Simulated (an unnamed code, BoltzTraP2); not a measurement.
# Band extrema and thermoelectric coefficients of KCuI2 (invented, CuAu-ordered zincblende type), part 2 of 3

Wanted: the gap, valleys, effective masses and constant-relaxation-time transport of KCuI2 (invented, CuAu-ordered zincblende type).

unnamed code; DFT PBE, scalar-relativistic, plane waves, PAW.

So far, gap on the ground-state mesh (eV): step 2 (a first look on a coarse mesh) 1.37; step 3 (relaxing cell and atoms) 1.49; step 4 (relaxing cell and atoms, k-mesh 6×6×4, smearing width 0.02 eV) 1.51. The relaxed cell has a = 4.648, c = 7.640 Å (conventional setting).

### Step 5. Tight relaxation

The runs that follow take small differences, which need a base closer to rest than an ordinary relaxation gives.

File input.yaml:

```yaml
crystal:
  lattice:
    - [4.6478592486, 0.0, 0.0]
    - [0.0, 4.6478592486, 0.0]
    - [0.0, 0.0, 7.6402745577]
  atoms:
    - { symbol: K, position: [0.0, 0.0, 0.0] }
    - { symbol: Cu, position: [0.5, 0.5, 0.5] }
    - { symbol: I, position: [0.0, 0.5, 0.3227754594] }
    - { symbol: I, position: [0.5, 0.0, 0.6772245406] }
kpoints:
  mp_grid: { grid: [6, 6, 4] }
hamiltonian:
  xc: pbe
scf:
  occupations: { method: fixed }
output:
  forces: true
  stress: true
  eigenvalues: true
relax:
  adjacent_minimum: "off"
  f_tol: 0.001
  max_steps: 60
  cell: { stress_tol: 0.01 }
```

On the command line:

```bash
$ dft run input.yaml --threads 2 --pin off --max-ram 5120MiB --backend cpu --events-out ev --progress --plain --runs-dir out
```

Numbers of over 12 decimals in the logs are rounded to 6 here.

The log of the run:

```text
[...]
Crystal: 4 atoms, lattice volume = 165.050 Å³
Basis set: ecut = 420 eV, 3209 PW (Γ), exchange–correlation on 64×64×108 points (8 copies of the dense FFT grid, shifted against one another)
Bands: 38, of which v1, the nominal top of the filled ones, is band 31 counted from 1 (30 counted from 0)
Symmetry: 8 space group operations
[...]
--- Relaxed structure (1 steps of the walk, 1 accepted, 1 SCFs on fresh bases) ---
[...]
cell:  # Å, volume = 165.0498 Å³
    - [4.6478592486, 0.0, 0.0]
    - [0.0, 4.6478592486, 0.0]
    - [0.0, 0.0, 7.6402745577]
  atoms:
    - { symbol: K, position: [0.0, 0.0, 0.0] }
    - { symbol: Cu, position: [0.5, 0.5, 0.5] }
    - { symbol: I, position: [0.0, 0.5, 0.3227754594] }
    - { symbol: I, position: [0.5, 0.0, 0.6772245406] }
[key lines of the parts left out:]
SCF converged after 8 iterations
Free energy (F): -23191.605188 eV
Fermi energy:    4.115025 eV
P = ⅓ Tr σ = 0.0033 GPa (0.033 kbar)
```

The job ended after 5.8 s (2 threads of AMD EPYC 9R45, shared host; peak memory 0.56 GiB; 11 s of CPU time).

Little changed from the start: no atom moved by 0.005 Å and no cell edge by 0.1 %.

Numbers from this step:

```
pressure : 0.003264 GPa
```

### Step 6. Band mesh and path

Transport needs the bands over the whole zone. They are solved at fixed density on 12×12×8 points, with empty bands.

input.yaml, the sections that differ from step 5:

```yaml
kpoints:
  mp_grid: { grid: [6, 6, 4] }
  band_path:
    path:
      - [[0.0, 0.0, 0.0], [0.0, 0.5, 0.0], [0.5, 0.5, 0.0], [0.0, 0.0, 0.0], [0.0, 0.0, 0.5], [0.0, 0.5, 0.5], [0.5, 0.5, 0.5], [0.0, 0.0, 0.5]]
      - [[0.0, 0.5, 0.0], [0.0, 0.5, 0.5]]
      - [[0.5, 0.5, 0.0], [0.5, 0.5, 0.5]]
    npoints: 8
scf:
  occupations: { method: gaussian, width: 0.01 }
  n_extra_bands: 10
output:
  eigenvalues: true
  boltztrap: { nscf_kmesh: [12, 12, 8] }
checkpoint:
  read: start.run
  write: ck
  compress: false
  write_wavefunctions: false
  write_every: 100000
# crystal, hamiltonian: as in step 5
# relax: removed
```

The log of the run:

```text
Warning: checkpoint.read: basis.xc_grid differs: saved 2, current 1 (points along each axis for each point of the dense box; where the key is left out runs that use forces, runs that use the stress, dielectric runs by a finite field, finite-displacement phonons, runs of phonons.displacement_patterns under a GGA or a meta-GGA, phonons by method: dfpt, dielectric runs by the response, runs on support functions, runs on [...]
[...]
Crystal: 4 atoms, lattice volume = 165.050 Å³
Basis set: ecut = 420 eV, 3209 PW (Γ)
Bands: 41, of which v1, the nominal top of the filled ones, is band 31 counted from 1 (30 counted from 0)
Symmetry: 8 space group operations
[...]
k-points: 30 of 144 (time reversal used)
[...]
SCF iter   3: F=-23191.605221 eV  HF=-23191.605221 eV  |F-HF|=1.11e-9  |Δ(HF+E_count)|=  3.78e-10  Δρ=7.24e-7  dr2=4.52e-10  ethr=2.45e-12  ⟨swp⟩=1.0  Hψ=3389  notcnv=0
SCF 1 converged in 3 iterations: F = -23191.605221 eV  dr2 = 4.52e-10
[...]
NSCF: frozen V_eff on 75 k-points
[...]
SCF converged after 3 iterations
Free energy (F): -23191.605221 eV
[...]
Internal energy: -23191.605221 eV  (E = F + TS)
E sigma→0 (E₀):  -23191.605221 eV
Fermi energy:    4.869354 eV
[...]
--- Band table (eV; the first three rows and the last of 30) ---
  k-point 0: bands = [... 27 lower, 3.2287, 4.0711, 4.0939, 4.0939, 5.6236, 7.2649, 8.0738, 9.0019, ... 6 higher]
  k-point 1: bands = [... 27 lower, 3.2293, 3.9528, 4.1045, 4.1045, 6.0511, 7.4146, 8.0289, 8.7505, ... 6 higher]
  k-point 2: bands = [... 27 lower, 3.2298, 3.8671, 4.1150, 4.1150, 6.6652, 7.3144, 7.9993, 8.6052, ... 6 higher]
  k-point 29: bands = [... 27 lower, 3.1391, 3.1391, 3.4345, 3.5495, 8.2191, 8.2191, 8.4087, 8.6904, ... 6 higher]
```

Elapsed: 14 s, on 2 threads; peak memory 0.78 GiB; 27 s of CPU time.

The electronic bands at the labelled points (eV, zero at the Fermi level of the run; v1 is the highest filled band, c1 the lowest empty one):

| point | v4 | v3 | v2 | v1 | c1 | c2 | c3 | c4 |
| --- | --- | --- | --- | --- | --- | --- | --- | --- |
| Γ | -1.64 | -0.80 | -0.78 | -0.78 | 0.75 | 2.40 | 3.20 | 4.13 |
| halfway | -1.57 | -1.24 | -0.87 | -0.85 | 1.63 | 2.88 | 3.73 | 4.47 |
| X | -1.47 | -1.30 | -1.02 | -0.99 | 2.18 | 3.33 | 3.44 | 4.82 |
| halfway | -1.60 | -1.46 | -1.37 | -1.17 | 2.62 | 3.14 | 3.52 | 4.53 |
| M | -1.73 | -1.73 | -1.39 | -1.37 | 2.37 | 3.03 | 3.03 | 4.80 |
| halfway | -1.57 | -1.34 | -1.23 | -1.00 | 2.44 | 3.17 | 3.71 | 4.64 |
| Γ | -1.64 | -0.80 | -0.78 | -0.78 | 0.75 | 2.40 | 3.20 | 4.13 |
| halfway | -1.64 | -0.92 | -0.77 | -0.77 | 1.18 | 2.54 | 3.16 | 3.88 |
| Z | -1.64 | -1.00 | -0.75 | -0.75 | 1.80 | 2.44 | 3.13 | 3.74 |
| halfway | -1.57 | -1.20 | -0.90 | -0.84 | 1.91 | 2.85 | 3.81 | 4.10 |
| R | -1.44 | -1.30 | -1.02 | -0.94 | 1.72 | 3.25 | 4.10 | 4.37 |
| halfway | -1.61 | -1.47 | -1.32 | -1.17 | 2.87 | 3.54 | 3.77 | 4.27 |
| A | -1.73 | -1.73 | -1.44 | -1.32 | 3.35 | 3.35 | 3.54 | 3.82 |
| halfway | -1.56 | -1.36 | -1.14 | -1.02 | 2.70 | 3.24 | 3.74 | 4.47 |
| Z | -1.64 | -1.00 | -0.75 | -0.75 | 1.80 | 2.44 | 3.13 | 3.74 |
| jump to X | -1.47 | -1.30 | -1.02 | -0.99 | 2.18 | 3.33 | 3.44 | 4.82 |
| halfway | -1.46 | -1.30 | -1.02 | -0.97 | 1.92 | 3.31 | 3.78 | 4.45 |
| R | -1.44 | -1.30 | -1.02 | -0.94 | 1.72 | 3.25 | 4.10 | 4.37 |
| jump to M | -1.73 | -1.73 | -1.39 | -1.37 | 2.37 | 3.03 | 3.03 | 4.80 |
| halfway | -1.73 | -1.73 | -1.41 | -1.34 | 2.73 | 3.17 | 3.17 | 4.89 |
| A | -1.73 | -1.73 | -1.44 | -1.32 | 3.35 | 3.35 | 3.54 | 3.82 |

The path shows an indirect gap of 1.50 eV (valence top between M and Γ, conduction bottom at Γ). The least direct gap is 1.53 eV.

### Step 7. Search between mesh points

An extremum need not lie on a mesh point. Small steps around each candidate give slope and curvature, and a Newton step moves towards the true extremum.

input.yaml, the sections that differ from step 6:

```yaml
kpoints:
  mp_grid: { grid: [6, 6, 4] }
output:
  eigenvalues: true
  eigenstates:
    kpoints:
      - [0.083333333, 0.083333333, 0.0]
      - [0.121354376, 0.083333333, 0.0]
      - [0.083333333, 0.121354376, 0.0]
      - [0.083333333, 0.083333333, 0.0625]
      - [0.11021827, 0.11021827, 0.0]
      - [0.11021827, 0.056448396, 0.0]
      - [0.11021827, 0.083333333, 0.044194174]
      - [0.11021827, 0.083333333, -0.044194174]
      - [0.083333333, 0.11021827, 0.044194174]
      - [0.083333333, 0.11021827, -0.044194174]
      - [0.045312291, 0.083333333, 0.0]
      - [0.083333333, 0.045312291, 0.0]
      - [0.083333333, 0.083333333, -0.0625]
      - [0.056448396, 0.056448396, 0.0]
      - [0.056448396, 0.11021827, 0.0]
      - [0.056448396, 0.083333333, -0.044194174]
      - [0.056448396, 0.083333333, 0.044194174]
      - [0.083333333, 0.056448396, -0.044194174]
      - [0.083333333, 0.056448396, 0.044194174]
# crystal, hamiltonian, scf, checkpoint: as in step 6
```

The log of the run:

```text
[...]
Crystal: 4 atoms, lattice volume = 165.050 Å³
Basis set: ecut = 420 eV, 3209 PW (Γ)
Bands: 41, of which v1, the nominal top of the filled ones, is band 31 counted from 1 (30 counted from 0)
Symmetry: 8 space group operations
[...]
k-points: 30 of 144 (time reversal used)
[...]
SCF iter   3: F=-23191.605221 eV  HF=-23191.605221 eV  |F-HF|=1.11e-9  |Δ(HF+E_count)|=  3.78e-10  Δρ=7.24e-7  dr2=4.52e-10  ethr=2.45e-12  ⟨swp⟩=1.0  Hψ=3389  notcnv=0
SCF 1 converged in 3 iterations: F = -23191.605221 eV  dr2 = 4.52e-10
[...]
SCF converged after 3 iterations
Free energy (F): -23191.605221 eV
[...]
Internal energy: -23191.605221 eV  (E = F + TS)
E sigma→0 (E₀):  -23191.605221 eV
Fermi energy:    4.869354 eV
[...]
--- Band table (eV; the first three rows and the last of 30) ---
  k-point 0: bands = [... 27 lower, 3.2287, 4.0711, 4.0939, 4.0939, 5.6236, 7.2649, 8.0738, 9.0019, ... 6 higher]
  k-point 1: bands = [... 27 lower, 3.2293, 3.9528, 4.1045, 4.1045, 6.0511, 7.4146, 8.0289, 8.7505, ... 6 higher]
  k-point 2: bands = [... 27 lower, 3.2298, 3.8671, 4.1150, 4.1150, 6.6652, 7.3144, 7.9993, 8.6052, ... 6 higher]
  k-point 29: bands = [... 27 lower, 3.1391, 3.1391, 3.4345, 3.5495, 8.2191, 8.2191, 8.4087, 8.6904, ... 6 higher]
```

It took 3.6 s on 2 threads; peak memory 0.5 GiB.

### Step 8. Search between mesh points

input.yaml, the sections that differ from step 7:

```yaml
output:
  eigenvalues: true
  eigenstates:
    kpoints:
      - [0.063393823, 0.063393823, 0.0]
      - [0.076067504, 0.063393823, 0.0]
      - [0.063393823, 0.076067504, 0.0]
      - [0.063393823, 0.063393823, 0.020833333]
      - [0.072355468, 0.072355468, 0.0]
      - [0.072355468, 0.054432177, 0.0]
      - [0.072355468, 0.063393823, 0.014731391]
      - [0.072355468, 0.063393823, -0.014731391]
      - [0.063393823, 0.072355468, 0.014731391]
      - [0.063393823, 0.072355468, -0.014731391]
      - [0.050720142, 0.063393823, 0.0]
      - [0.063393823, 0.050720142, 0.0]
      - [0.063393823, 0.063393823, -0.020833333]
      - [0.054432177, 0.054432177, 0.0]
      - [0.054432177, 0.072355468, 0.0]
      - [0.054432177, 0.063393823, -0.014731391]
      - [0.054432177, 0.063393823, 0.014731391]
      - [0.063393823, 0.054432177, -0.014731391]
      - [0.063393823, 0.054432177, 0.014731391]
# crystal, kpoints, hamiltonian, scf, checkpoint: as in step 7
```

The log of the run:

```text
[...]
Crystal: 4 atoms, lattice volume = 165.050 Å³
Basis set: ecut = 420 eV, 3209 PW (Γ)
Bands: 41, of which v1, the nominal top of the filled ones, is band 31 counted from 1 (30 counted from 0)
Symmetry: 8 space group operations
[...]
k-points: 30 of 144 (time reversal used)
[...]
--- Band table (eV; the first three rows and the last of 30) ---
  k-point 0: bands = [... 27 lower, 3.2287, 4.0711, 4.0939, 4.0939, 5.6236, 7.2649, 8.0738, 9.0019, ... 6 higher]
  k-point 1: bands = [... 27 lower, 3.2293, 3.9528, 4.1045, 4.1045, 6.0511, 7.4146, 8.0289, 8.7505, ... 6 higher]
  k-point 2: bands = [... 27 lower, 3.2298, 3.8671, 4.1150, 4.1150, 6.6652, 7.3144, 7.9993, 8.6052, ... 6 higher]
  k-point 29: bands = [... 27 lower, 3.1391, 3.1391, 3.4345, 3.5495, 8.2191, 8.2191, 8.4087, 8.6904, ... 6 higher]
[key lines of the parts left out:]
SCF converged after 3 iterations
Free energy (F): -23191.605221 eV
Fermi energy:    4.869354 eV
```

Elapsed: 3.5 s, on 2 threads; peak memory 0.53 GiB.

### Step 9. Effective masses

Central differences along 13 directions give the curvature at each extremum. Two step lengths are used, which the caption names.

input.yaml, the sections that differ from step 8:

```yaml
output:
  eigenvalues: true
  eigenstates:
    kpoints:
      - [0.0, 0.0, 0.0]
      - [0.005917838, 0.0, 0.0]
      - [0.0, 0.005917838, 0.0]
      - [0.0, 0.0, 0.0097279]
      - [0.004184544, 0.004184544, 0.0]
      - [0.004184544, -0.004184544, 0.0]
      - [0.004184544, 0.0, 0.006878664]
      - [0.004184544, 0.0, -0.006878664]
      [... 204 more points cut here ...]
# crystal, kpoints, hamiltonian, scf, checkpoint: as in step 8
```

The log of the run:

```text
[...]
Crystal: 4 atoms, lattice volume = 165.050 Å³
Basis set: ecut = 420 eV, 3209 PW (Γ)
Bands: 41, of which v1, the nominal top of the filled ones, is band 31 counted from 1 (30 counted from 0)
Symmetry: 8 space group operations
[...]
k-points: 30 of 144 (time reversal used)
[...]
SCF iter   3: F=-23191.605221 eV  HF=-23191.605221 eV  |F-HF|=1.11e-9  |Δ(HF+E_count)|=  3.78e-10  Δρ=7.24e-7  dr2=4.52e-10  ethr=2.45e-12  ⟨swp⟩=1.0  Hψ=3389  notcnv=0
SCF 1 converged in 3 iterations: F = -23191.605221 eV  dr2 = 4.52e-10
[...]
SCF converged after 3 iterations
Free energy (F): -23191.605221 eV
[...]
Internal energy: -23191.605221 eV  (E = F + TS)
E sigma→0 (E₀):  -23191.605221 eV
Fermi energy:    4.869354 eV
[...]
--- Band table (eV; the first three rows and the last of 30) ---
  k-point 0: bands = [... 27 lower, 3.2287, 4.0711, 4.0939, 4.0939, 5.6236, 7.2649, 8.0738, 9.0019, ... 6 higher]
  k-point 1: bands = [... 27 lower, 3.2293, 3.9528, 4.1045, 4.1045, 6.0511, 7.4146, 8.0289, 8.7505, ... 6 higher]
  k-point 2: bands = [... 27 lower, 3.2298, 3.8671, 4.1150, 4.1150, 6.6652, 7.3144, 7.9993, 8.6052, ... 6 higher]
  k-point 29: bands = [... 27 lower, 3.1391, 3.1391, 3.4345, 3.5495, 8.2191, 8.2191, 8.4087, 8.6904, ... 6 higher]
```

Wall time 16 s (2 threads); peak memory 0.95 GiB.

This step gave:

| Quantity | Value |
| --- | --- |
| gap | 1.505 eV |
| least direct gap at the extrema | 1.530 eV |

Principal masses from central differences at 0.008 and 0.03 1/Å; none where several bands meet, where no mass tensor could be fitted or where the gap at the point is too small for a parabola. Band extrema:

| band | point | k1 | k2 | k3 | valleys in the zone | degeneracy | E - E_VBM (eV) | direct gap there (eV) | m1 (m_e) | m2 (m_e) | m3 (m_e) | DOS mass of one valley (m_e) | conductivity mass (m_e) | non-parabolicity (1/eV) |
| --- | --- | --- | --- | --- | --- | --- | --- | --- | --- | --- | --- | --- | --- | --- |
| conduction | Γ | 0 | 0 | 0 | 1 | 1 | 1.505 | 1.53 | 0.272 | 0.272 | 0.318 | 0.286 | 0.285 | - |
| conduction | R | 0 | -0.5 | -0.5 | 2 | 1 | 2.47 | 2.658 | 0.23 | 0.712 | 2.82 | 0.773 | 0.492 | - |
| valence | Z | 0 | 0 | -0.5 | 1 | 2 | -0.0037 | 2.55 | - | - | - | - | - | - |
| valence | Γ-M 0.13 | 0.0625 | 0.0625 | 0 | 4 | 1 | 0 | 1.692 | 1.33 | 1.61 | 3.54 | 1.97 | 1.81 | - |

Cartesian directions of the cell. Directional masses, by row:

| band | point | branch from the edge | offset from the edge (eV) | m along 100 (m_e) | m along 010 (m_e) | m along 001 (m_e) | m along 110 (m_e) | m along 101 (m_e) | m along 011 (m_e) | m along 111 (m_e) |
| --- | --- | --- | --- | --- | --- | --- | --- | --- | --- | --- |
| conduction | Γ | 1 | 0 | 0.272 | 0.272 | 0.318 | 0.272 | 0.293 | 0.293 | 0.285 |
| conduction | R | 1 | 0 | 0.23 | 2.8 | 0.712 | 0.426 | 0.348 | 1.14 | 0.492 |
| valence | Z | 1 | 0 | 5.43 | 5.43 | 12.4 | 1.74 | 7.55 | 7.55 | 2.46 |
| valence | Z | 2 | 0 | 0.881 | 0.881 | 12.4 | 1.33 | 1.64 | 1.64 | 1.88 |
| valence | Γ-M 0.13 | 1 | 0 | 1.45 | 1.45 | 3.55 | 1.61 | 2.06 | 2.06 | 1.97 |
| valence | Γ-M 0.13 | 2 | 0.0945 | - | - | - | 1.73 | - | - | 3.91 |

Band alignment, in eV, zero at the valence-band maximum:

|  | energy (eV) |
| --- | --- |
| conduction Γ | 1.50 |
| conduction R | 2.47 |
| valence Z | 0.00 |
| valence Z | 0.00 |
| valence Γ-M 0.13 | 0.00 |
| valence Γ-M 0.13 | -0.10 |

The refined gap is 1.505 eV, 4 meV under the value on the ground-state mesh, which misses an extremum. Spin–orbit coupling is left out, and with these heavy atoms it can move the edges and change the masses.

(Continued in part 3 of 3.)

[Launcher and loader lines and one remark on files are left out of these logs.]

[Logs are printed without paths, hosts, clocks, repeated set-up lines and the standing remarks that a program may print on its own settings, such as how far it seeks lower states.]

[Hosts, paths, dates, database ids (printed as entryN), source tags and the programs' standing remarks are cut or masked in the printed files.]
